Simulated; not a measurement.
# Simulated STM of Ir(100)-(3x1) missing row, part 3 of 4

What would an STM show on Ir(100)-(3x1) missing row at several biases?

Plane-wave DFT, PBE, built-in PAW (the session's first sound run).

So far, work function, upper face (eV): step 2 (relaxing the slab) 5.25; step 3 (band densities for the images) 5.26.

## 4. Another functional: hamiltonian.xc = "lda"

This step: plane-wave DFT, LDA, built-in PAW; Tersoff-Hamann images, but for the change named below.

The geometry is kept and the functional is LDA; other changes against the main runs: but for the change named below files.

The input, input.yaml:

```yaml
crystal:
  lattice:
    - [8.1458701193, 0.0, 0.0]
    - [0.0, 2.7152900398, 0.0]
    - [0.0, 0.0, 22.76]
  atoms:
    - { symbol: Ir, position: [0.1666666667, 0.5, 0.3734622144] }
    - { symbol: Ir, position: [0.5000000017, 0.5, 0.3734622144] }
    - { symbol: Ir, position: [0.8333333317, 0.5, 0.3734622144] }
    - { symbol: Ir, position: [1.7e-09, 0.0, 0.4578207381] }
    - { symbol: Ir, position: [0.3333333317, 0.0, 0.4578207381] }
    - { symbol: Ir, position: [0.6666666667, 0.0, 0.4578207381] }
    - { symbol: Ir, position: [0.1666666667, 0.5, 0.5402425269] }
    - { symbol: Ir, position: [0.5067820634, 0.5, 0.545267178] }
    - { symbol: Ir, position: [0.8265512699, 0.5, 0.545267178] }
    - { symbol: Ir, position: [0.0038448842, 0.0, 0.6216137125] }
    - { symbol: Ir, position: [0.3294884491, 0.0, 0.6216137125] }
kpoints:
  mp_grid: { grid: [8, 22, 1] }
hamiltonian:
  xc: lda
scf:
  occupations: { method: fermi_dirac, width: 0.05 }
  convergence: { dr2_threshold: 1.0e-09 }
  n_extra_bands: 23
efield:
  axis: 3
  dipole_correction: true
  ramp_position: 0.97
  ramp_width: 0.06
output:
  band_densities: [{ e_range: [-0.4, 0] }, { e_range: [0, 0.4] }]
  write_potential: true
  write_density: true
  volumetric_format: npy
```

Command:

```console
dft run input.yaml --threads 4 --pin off --max-ram 6144MiB --backend cpu --events-out ev --progress --plain --runs-dir out
```

Numbers of over 12 decimals in the logs are rounded to 6 here.

The program printed:

```text
[...]
Crystal: 11 atoms, lattice volume = 503.415 Å³
Basis set: ecut = 420 eV, 9935 PW (Γ)
Bands: 117, of which v1, the nominal top of the filled ones, is band 94 counted from 1 (93 counted from 0)
Symmetry: 4 space group operations
[...]
k-points: 60 of 176
[...]
SCF iter   1: F=—  HF=-128286.750395 eV  |F-HF|=—  |Δ(HF+E_count)|=         —  Δρ=7.80e-3  dr2=1.62e0  ethr=1.77e-3  p=0.016 e·Å  D=5.65e-3 V/Å  ΔV_dip=-0.13 eV  dr2_dipole=3.04e-1  V_vac-E_F(+/−)=5.38/5.51 eV  ⟨swp⟩=8.1  Hψ=30523  notcnv=0  defer=250
[...]
SCF iter  12: F=-128286.691770 eV  HF=-128286.691770 eV  |F-HF|=1.02e-10  |Δ(HF+E_count)|=   4.22e-9  Δρ=1.01e-7  dr2=8.53e-11  ethr=1.00e-12  p=0.034 e·Å  D=1.23e-2 V/Å  ΔV_dip=-0.28 eV  dr2_dipole=1.07e-11  V_vac-E_F(+/−)=5.61/5.89 eV  ⟨swp⟩=15.5  Hψ=22995  notcnv=0
SCF 1 converged in 12 iterations: F = -128286.691770 eV  dr2 = 8.53e-11
[...]
SCF converged after 12 iterations
Free energy (F): -128286.691770 eV
[...]
Internal energy: -128286.555621 eV  (E = F + TS)
E sigma→0 (E₀):  -128286.623695 eV
Entropy (-TS):   -0.136149 eV (-12.377 meV/atom)
Fermi energy:    3.850512 eV
Dipole field:    D = 0.012301 V/Å  (p = 0.034223 e·Å, saw-weighted, corrected)
Work function:   Φ+ = 5.6063 eV   Φ− = 5.8863 eV
[...]
--- Band table (eV; the first three rows and the last of 60) ---
  k-point 0: bands = [... 90 lower, 3.3916, 3.4249, 3.5944, 3.6574, 3.7817, 3.9019, 4.1597, 4.1962, ... 19 higher]
  k-point 1: bands = [... 90 lower, 3.3617, 3.5434, 3.6143, 3.6298, 3.7877, 3.8565, 3.9486, 4.2485, ... 19 higher]
  k-point 2: bands = [... 90 lower, 3.1886, 3.3458, 3.6164, 3.6350, 3.7430, 3.9544, 3.9868, 4.0910, ... 19 higher]
  k-point 59: bands = [... 90 lower, 4.2441, 4.3627, 4.6031, 4.6297, 4.8999, 5.0975, 5.4249, 5.5655, ... 19 higher]
--- Band densities, each state counted as filled ---
  window                                       electrons  max residual (eV)  cut levels
  e_range: [-0.4, 0]                            6.397727             5.0e-6           0
  e_range: [0, 0.4]                             5.863636             2.3e-5           0
```

Run time: 2.7 min. Hardware: 4 threads of Arm Neoverse V1, shared host; peak memory 3.8 GiB.

Numbers from this step:

```
energy at zero smearing        : -128286.6237 eV
work function, upper face      : 5.606 eV
work function, lower face      : 5.886 eV
dipole along the normal        : 0.03422 e·Å
decay constant at -0.4 V       : 1.334 Å⁻¹
decay constant at +0.4 V       : 1.275 Å⁻¹
step between the vacuum levels : -0.2800 eV
```

Tip height over the top atom over a1 and a2. Constant current at the density 1.338e-04 e/Å^3, sample bias -0.4 V.

Values in Å, 12 rows by 16 columns, each cell a mean:
```
3.20 3.20 3.18 3.18 3.20 3.20 3.14 3.00 2.77 2.45 2.12 2.16 2.50 2.80 3.02 3.15
3.19 3.19 3.16 3.17 3.19 3.19 3.13 2.99 2.76 2.43 2.10 2.14 2.48 2.80 3.01 3.14
3.18 3.17 3.14 3.15 3.17 3.17 3.12 2.98 2.75 2.42 2.08 2.12 2.47 2.78 3.00 3.13
3.16 3.15 3.12 3.12 3.15 3.16 3.10 2.97 2.73 2.39 2.05 2.09 2.45 2.77 2.98 3.11
3.15 3.13 3.10 3.10 3.13 3.14 3.09 2.96 2.72 2.38 2.03 2.07 2.43 2.75 2.97 3.10
3.14 3.12 3.09 3.09 3.13 3.14 3.08 2.95 2.71 2.37 2.02 2.06 2.42 2.75 2.97 3.09
3.14 3.12 3.09 3.10 3.13 3.14 3.09 2.95 2.71 2.37 2.02 2.06 2.43 2.75 2.97 3.10
3.15 3.14 3.11 3.11 3.14 3.15 3.10 2.96 2.72 2.39 2.04 2.08 2.44 2.76 2.98 3.11
3.17 3.16 3.13 3.13 3.16 3.17 3.11 2.98 2.74 2.41 2.07 2.11 2.46 2.78 2.99 3.12
3.19 3.18 3.16 3.16 3.18 3.18 3.12 2.99 2.76 2.43 2.10 2.13 2.48 2.79 3.01 3.14
3.20 3.19 3.17 3.17 3.20 3.19 3.13 3.00 2.77 2.44 2.11 2.15 2.49 2.80 3.02 3.15
3.21 3.20 3.18 3.18 3.20 3.20 3.14 3.00 2.77 2.45 2.12 2.16 2.50 2.81 3.02 3.15
```
Columns: a1 from 0 to 0.967; rows upwards: a2 from 0 to 0.95.

Tip height over the top atom over a1 and a2. Constant current at the density 1.420e-04 e/Å^3, sample bias +0.4 V.

Values in Å, 12 rows by 16 columns, each cell a mean:
```
3.20 3.14 3.05 3.06 3.15 3.21 3.19 3.08 2.88 2.59 2.31 2.34 2.63 2.91 3.10 3.20
3.19 3.12 3.04 3.05 3.13 3.19 3.18 3.07 2.87 2.57 2.29 2.32 2.62 2.90 3.09 3.18
3.17 3.10 3.01 3.02 3.11 3.18 3.16 3.06 2.85 2.55 2.27 2.30 2.60 2.88 3.07 3.17
3.15 3.07 2.97 2.98 3.08 3.15 3.14 3.04 2.83 2.53 2.23 2.27 2.57 2.86 3.05 3.15
3.13 3.04 2.93 2.95 3.06 3.13 3.13 3.02 2.81 2.51 2.21 2.24 2.55 2.84 3.04 3.13
3.12 3.03 2.92 2.93 3.05 3.13 3.12 3.01 2.80 2.50 2.20 2.23 2.54 2.84 3.03 3.12
3.13 3.04 2.92 2.94 3.05 3.13 3.12 3.02 2.81 2.50 2.20 2.24 2.55 2.84 3.03 3.13
3.14 3.06 2.95 2.96 3.07 3.14 3.13 3.03 2.82 2.52 2.23 2.26 2.56 2.85 3.05 3.14
3.16 3.08 2.99 3.00 3.10 3.17 3.15 3.05 2.84 2.54 2.25 2.28 2.59 2.87 3.06 3.16
3.19 3.11 3.03 3.04 3.13 3.19 3.17 3.07 2.86 2.57 2.28 2.31 2.61 2.89 3.08 3.18
3.20 3.13 3.05 3.06 3.14 3.20 3.18 3.08 2.87 2.58 2.30 2.33 2.63 2.91 3.10 3.19
3.21 3.14 3.06 3.07 3.15 3.21 3.19 3.09 2.88 2.59 2.31 2.34 2.63 2.91 3.10 3.20
```
Columns: a1 from 0 to 0.967; rows upwards: a2 from 0 to 0.95.

The work function comes to 5.61 eV, +0.35 eV from the first level.

## 5. Another functional: hamiltonian.xc = "rpbe"

This step: plane-wave DFT, RPBE, built-in PAW; Tersoff-Hamann images, but for the change named below.

The geometry is kept and the functional is RPBE; other changes against the main runs: but for the change named below files.

input.yaml: that of step 4 with these lines changed.

```diff
@@ -20,3 +20,3 @@
 hamiltonian:
-  xc: lda
+  xc: rpbe
 scf:
```

The program printed:

```text
[...]
Crystal: 11 atoms, lattice volume = 503.415 Å³
Basis set: ecut = 420 eV, 9935 PW (Γ)
Bands: 117, of which v1, the nominal top of the filled ones, is band 94 counted from 1 (93 counted from 0)
Symmetry: 4 space group operations
[...]
k-points: 60 of 176
[...]
SCF iter   1: F=—  HF=-131428.534463 eV  |F-HF|=—  |Δ(HF+E_count)|=         —  Δρ=7.52e-3  dr2=1.68e0  ethr=1.77e-3  p=0.016 e·Å  D=5.65e-3 V/Å  ΔV_dip=-0.13 eV  dr2_dipole=2.64e-1  V_vac-E_F(+/−)=4.98/5.11 eV  ⟨swp⟩=8.0  Hψ=29847  notcnv=0  defer=267
[...]
SCF iter  12: F=-131428.505797 eV  HF=-131428.505797 eV  |F-HF|=5.53e-10  |Δ(HF+E_count)|=   3.84e-9  Δρ=1.18e-7  dr2=2.52e-10  ethr=1.00e-12  p=0.033 e·Å  D=1.18e-2 V/Å  ΔV_dip=-0.27 eV  dr2_dipole=2.09e-11  V_vac-E_F(+/−)=5.11/5.38 eV  ⟨swp⟩=16.9  Hψ=25059  notcnv=0
SCF 1 converged in 12 iterations: F = -131428.505797 eV  dr2 = 2.52e-10
[...]
SCF converged after 12 iterations
Free energy (F): -131428.505797 eV
[...]
Internal energy: -131428.369661 eV  (E = F + TS)
E sigma→0 (E₀):  -131428.437729 eV
Entropy (-TS):   -0.136136 eV (-12.376 meV/atom)
Fermi energy:    4.332053 eV
Dipole field:    D = 0.011764 V/Å  (p = 0.032727 e·Å, saw-weighted, corrected)
Work function:   Φ+ = 5.1093 eV   Φ− = 5.3770 eV
[...]
--- Band table (eV; the first three rows and the last of 60) ---
  k-point 0: bands = [... 90 lower, 3.8799, 3.9107, 4.0740, 4.1364, 4.2642, 4.3871, 4.6389, 4.6772, ... 19 higher]
  k-point 1: bands = [... 90 lower, 3.8431, 4.0315, 4.1045, 4.1089, 4.2713, 4.3448, 4.4284, 4.7205, ... 19 higher]
  k-point 2: bands = [... 90 lower, 3.6811, 3.8258, 4.0979, 4.1167, 4.2211, 4.4419, 4.4725, 4.5669, ... 19 higher]
  k-point 59: bands = [... 90 lower, 4.7143, 4.8303, 5.0881, 5.1064, 5.3832, 5.5877, 5.9123, 6.0573, ... 19 higher]
--- Band densities, each state counted as filled ---
  window                                       electrons  max residual (eV)  cut levels
  e_range: [-0.4, 0]                            6.420455             4.5e-6           0
  e_range: [0, 0.4]                             5.840909             5.3e-5           0
```

Elapsed: 2.8 min, on 4 threads; peak memory 3.8 GiB.

This step gave:

- energy at zero smearing: -131428.4377 eV
- work function, upper face: 5.109 eV
- work function, lower face: 5.377 eV
- dipole along the normal: 0.03273 e·Å
- decay constant at -0.4 V: 1.262 Å⁻¹
- decay constant at +0.4 V: 1.196 Å⁻¹
- step between the vacuum levels: -0.2677 eV

Tip height over the top atom over a1 and a2. Constant current at the density 1.491e-04 e/Å^3, sample bias -0.4 V.

Ten even steps from '_' (1.89 Å) to '@' (3.22 Å):
```
@@@@@@@@@@@@@@@@@@@@@@@@@@%%%%##**==--..__..--==**##%%%%@@@@
@@@@@@@@@@@@@@@@@@@@@@@@@@%%%%##**==--..__..--==**##%%%%@@@@
@@@@@@@@@@@@@@@@@@@@@@@@@@%%%%##**==--..__..--==**##%%%%@@@@
@@@@@@@@@@@@@@@@@@@@@@@@@@%%%%##**==--..__..--==**##%%%%@@@@
@@@@@@@@@@@@@@@@@@@@@@@@@@%%####++==::..__..::==++####%%@@@@
@@@@@@@@@@@@@@@@@@@@@@@@@@%%####++==::..__..::==++####%%@@@@
@@@@@@@@@@@@@@@@@@@@@@@@@@%%##**++==::..__..::==++**##%%@@@@
@@@@@@@@@@%%@@@@@@@@@@@@@@%%##**++==::______::==++**##%%@@@@
@@@@@@@@%%%%%%@@@@@@@@@@%%%%##**++==::______::==++**##%%%%@@
@@@@@@@@%%%%%%@@@@@@@@@@%%%%##**++==::______::==++**##%%%%@@
@@@@@@@@%%%%%%@@@@@@@@@@%%%%##**++==::______::==++**##%%%%@@
@@@@@@@@@@%%@@@@@@@@@@@@@@%%##**++==::______::==++**##%%@@@@
@@@@@@@@@@@@@@@@@@@@@@@@@@%%##**++==::..__..::==++**##%%@@@@
@@@@@@@@@@@@@@@@@@@@@@@@@@%%####++==::..__..::==++####%%@@@@
@@@@@@@@@@@@@@@@@@@@@@@@@@%%####++==::..__..::==++####%%@@@@
@@@@@@@@@@@@@@@@@@@@@@@@@@%%%%##**==--..__..--==**##%%%%@@@@
@@@@@@@@@@@@@@@@@@@@@@@@@@%%%%##**==--..__..--==**##%%%%@@@@
@@@@@@@@@@@@@@@@@@@@@@@@@@%%%%##**==--..__..--==**##%%%%@@@@
@@@@@@@@@@@@@@@@@@@@@@@@@@%%%%##**==--..__..--==**##%%%%@@@@
@@@@@@@@@@@@@@@@@@@@@@@@@@%%%%##**==--..__..--==**##%%%%@@@@
```
Columns: a1 from 0 to 0.967; rows upwards: a2 from 0 to 0.95.

Tip height over the top atom over a1 and a2. Constant current at the density 1.660e-04 e/Å^3, sample bias +0.4 V.

Ten even steps from '_' (2.08 Å) to '@' (3.22 Å):
```
@@@@@@%%%%%%%%%%@@@@@@@@@@@@%%##**++--......--++**##%%@@@@@@
@@@@@@%%%%%%%%%%@@@@@@@@@@@@%%##**==--......--==**##%%@@@@@@
@@@@@@%%%%%%%%%%@@@@@@@@@@@@%%##**==--..__..--==**##%%@@@@@@
@@@@@@%%%%##%%%%@@@@@@@@@@@@%%##**==--..__..--==**##%%@@@@@@
@@@@@@%%######%%@@@@@@@@@@%%%%##**==::..__..::==**##%%%%@@@@
@@@@%%%%######%%%%@@@@@@@@%%%%##**==::..__..::==**##%%%%@@@@
@@@@%%%%######%%%%@@@@@@@@%%%%##++==::..__..::==++##%%%%@@@@
@@@@%%##########%%@@@@@@@@%%%%##++==::______::==++##%%%%@@@@
@@%%%%####**####%%%%@@@@@@%%##**++==::______::==++**##%%@@@@
@@%%%%####**####%%%%@@@@@@%%##**++==::______::==++**##%%@@@@
@@%%%%####**####%%%%@@@@@@%%##**++==::______::==++**##%%@@@@
@@@@%%##########%%@@@@@@@@%%%%##++==::______::==++##%%%%@@@@
@@@@%%%%######%%%%@@@@@@@@%%%%##++==::..__..::==++##%%%%@@@@
@@@@%%%%######%%%%@@@@@@@@%%%%##**==::..__..::==**##%%%%@@@@
@@@@@@%%######%%@@@@@@@@@@%%%%##**==::..__..::==**##%%%%@@@@
@@@@@@%%%%##%%%%@@@@@@@@@@@@%%##**==--..__..--==**##%%@@@@@@
@@@@@@%%%%%%%%%%@@@@@@@@@@@@%%##**==--..__..--==**##%%@@@@@@
@@@@@@%%%%%%%%%%@@@@@@@@@@@@%%##**==--......--==**##%%@@@@@@
@@@@@@%%%%%%%%%%@@@@@@@@@@@@%%##**++--......--++**##%%@@@@@@
@@@@@@%%%%%%%%%%@@@@@@@@@@@@%%##**++--......--++**##%%@@@@@@
```
Columns: a1 from 0 to 0.967; rows upwards: a2 from 0 to 0.95.

The work function comes to 5.11 eV, -0.15 eV from the first level.

## 6. The same run with other settings

This step: plane-wave DFT, PBE, built-in PAW; Tersoff-Hamann images.

A run with a changed input: it repeats the earlier run that gave the images with kpoints.mp_grid.grid from [8, 22, 1] to [2, 6, 1]; its output block differs too.

input.yaml: that of step 5 with these lines changed.

```diff
@@ -18,5 +18,5 @@
 kpoints:
-  mp_grid: { grid: [8, 22, 1] }
+  mp_grid: { grid: [2, 6, 1] }
 hamiltonian:
-  xc: rpbe
+  xc: pbe
 scf:
```

The program printed:

```text
[...]
Crystal: 11 atoms, lattice volume = 503.415 Å³
Basis set: ecut = 420 eV, 9935 PW (Γ)
Bands: 117, of which v1, the nominal top of the filled ones, is band 94 counted from 1 (93 counted from 0)
Symmetry: 4 space group operations
[...]
k-points: 8 of 12
[...]
SCF iter   1: F=—  HF=-131279.719203 eV  |F-HF|=—  |Δ(HF+E_count)|=         —  Δρ=7.39e-3  dr2=1.27e0  ethr=1.77e-3  p=0.016 e·Å  D=5.65e-3 V/Å  ΔV_dip=-0.13 eV  dr2_dipole=2.98e-1  V_vac-E_F(+/−)=5.08/5.21 eV  ⟨swp⟩=8.0  Hψ=3967  notcnv=0  defer=37
[...]
SCF iter  12: F=-131279.684672 eV  HF=-131279.684672 eV  |F-HF|=3.49e-10  |Δ(HF+E_count)|=   2.18e-9  Δρ=1.43e-7  dr2=2.24e-10  ethr=1.00e-12  p=0.037 e·Å  D=1.32e-2 V/Å  ΔV_dip=-0.30 eV  dr2_dipole=8.54e-12  V_vac-E_F(+/−)=5.21/5.51 eV  ⟨swp⟩=16.8  Hψ=3334  notcnv=0
SCF 1 converged in 12 iterations: F = -131279.684672 eV  dr2 = 2.24e-10
[...]
SCF converged after 12 iterations
Free energy (F): -131279.684672 eV
[...]
Internal energy: -131279.548088 eV  (E = F + TS)
E sigma→0 (E₀):  -131279.616380 eV
Entropy (-TS):   -0.136584 eV (-12.417 meV/atom)
Fermi energy:    4.205694 eV
Dipole field:    D = 0.013177 V/Å  (p = 0.036659 e·Å, saw-weighted, corrected)
Work function:   Φ+ = 5.2082 eV   Φ− = 5.5081 eV
[...]
--- Band table (eV; the first three rows and the last of 8) ---
  k-point 0: bands = [... 90 lower, 3.7895, 3.8269, 3.9852, 4.0705, 4.1877, 4.2910, 4.5441, 4.6004, ... 19 higher]
  k-point 1: bands = [... 90 lower, 3.5465, 3.6525, 3.7248, 3.9085, 4.0745, 4.2821, 4.3316, 4.4389, ... 19 higher]
  k-point 2: bands = [... 90 lower, 3.8523, 3.9627, 4.1130, 4.1245, 4.3733, 4.3984, 4.5012, 4.5837, ... 19 higher]
  k-point 7: bands = [... 90 lower, 4.6296, 4.7728, 4.9959, 5.0362, 5.3114, 5.5027, 5.8715, 6.0554, ... 19 higher]
--- Band densities, each state counted as filled ---
  window                                       electrons  max residual (eV)  cut levels
  e_range: [-0.4, 0]                            7.500000             3.7e-6           0
  e_range: [0, 0.4]                             6.333333             4.5e-5           0
```

The job ended after 18 s (4 threads; peak memory 1.5 GiB; 70 s of CPU time).

```csv
quantity,this run,earlier run,difference
"work function, upper face (eV)",5.208,5.260,-0.052
"work function, lower face (eV)",5.508,5.533,-0.025
dipole along the normal (e·Å),0.03666,0.03331,0.0033
decay constant at -0.4 V (Å⁻¹),1.307,1.287,0.020
"corrugation at -0.4 V, setpoint from 3 Å (Å)",1.610,1.305,0.31
decay constant at +0.4 V (Å⁻¹),1.202,1.224,-0.022
"corrugation at +0.4 V, setpoint from 3 Å (Å)",1.005,1.133,-0.13
```

What moves beyond 0.01 in its unit (for the dipole 0.5 % and 5e-5 e·Å, for corrugations under 0.1 Å a tenth of their size): corrugation at -0.4 V, setpoint from 3 Å (+0.305 Å), dipole along the normal (+0.00335 e·Å), corrugation at +0.4 V, setpoint from 3 Å (-0.128 Å), work function, upper face (-0.0519 eV) and work function, lower face (-0.0246 eV), among others.

The change shows in the results, which are not taken further.

(Continued in part 4 of 4.)

[Logs are printed without paths, hosts, clocks, repeated set-up lines and the standing remarks that a program may print on its own settings, such as how far it seeks lower states.]

[Hosts, paths, dates, database ids (printed as entryN), source tags and the programs' standing remarks are cut or masked in the printed files.]
